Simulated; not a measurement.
```
SiGeO4 (built on the sites of a database entry of SiO2): from the cell to its ph
1.0
     0.00000    3.83792    3.83792
     3.83792    0.00000    3.83792
     3.83792    3.83792    0.00000
Si Ge O
1 1 4
Direct
  0.00000 0.00000 0.00000
  0.25000 0.25000 0.25000
  0.12090 0.12090 0.12090
  0.63730 0.12090 0.12090
  0.12090 0.12090 0.63730
  0.12090 0.63730 0.12090
# method: DFT PBEsol, scalar-relativistic, plane waves, PseudoDojo norm-conserving pseudopotentials
# program: unnamed code
# settings of one run: cutoff 1142.88 eV, 4×4×4 k-mesh, 2×2×2 q-mesh, fixed occupations
# cost: 2 runs, 1.8 min in all on 8 threads of AMD EPYC 9R45, shared host (the runs of this entry)
# notes: The structure was built from a prototype and need not be the compound’s stable phase. The program’s warnings: phonon interpolation lacks quadrupole term and vibrations at or below zero. The program warns that the interpolation holds no quadrupole term, so branches close to Γ can be off in this crystal. The starting cell was built on a prototype and not taken from a measurement, so the phase need not exist. With the macroscopic field of the longitudinal modes the top of the zone-centre spectrum lies at 1188 cm⁻¹, against 1145 cm⁻¹ without it. Averaged over orientations, the strongest Raman line at 532 nm and 300 K is at 587 cm⁻¹, among the modes without the field; [rest of the remark cut]
# space group (within 0.01 Å): F-43m
# volume per atom: 18.8 Å³
# gap on the k-mesh: 4.31 eV
# highest optical mode at the zone centre (no LO-TO term): 1145 cm⁻¹
# top of the zone-centre spectrum with the field: 1188 cm⁻¹
# lowest optical zone-centre mode: -124 cm⁻¹
# mean high-frequency dielectric constant: 2.18
# largest Born charge (third of the trace): 3.64 e
# lowest mode on the q mesh (acoustic modes at Γ apart): -124 cm⁻¹
# highest frequency on the path or at a solved wavevector: 1211 cm⁻¹
# imaginary modes on the 2×2×2 q mesh: yes
```

[Logs are printed without paths, hosts, clocks, repeated set-up lines and the standing remarks that a program may print on its own settings, such as how far it seeks lower states.]

[Hosts, paths, dates, database ids (printed as entryN), source tags and the programs' standing remarks are cut or masked in the printed files.]
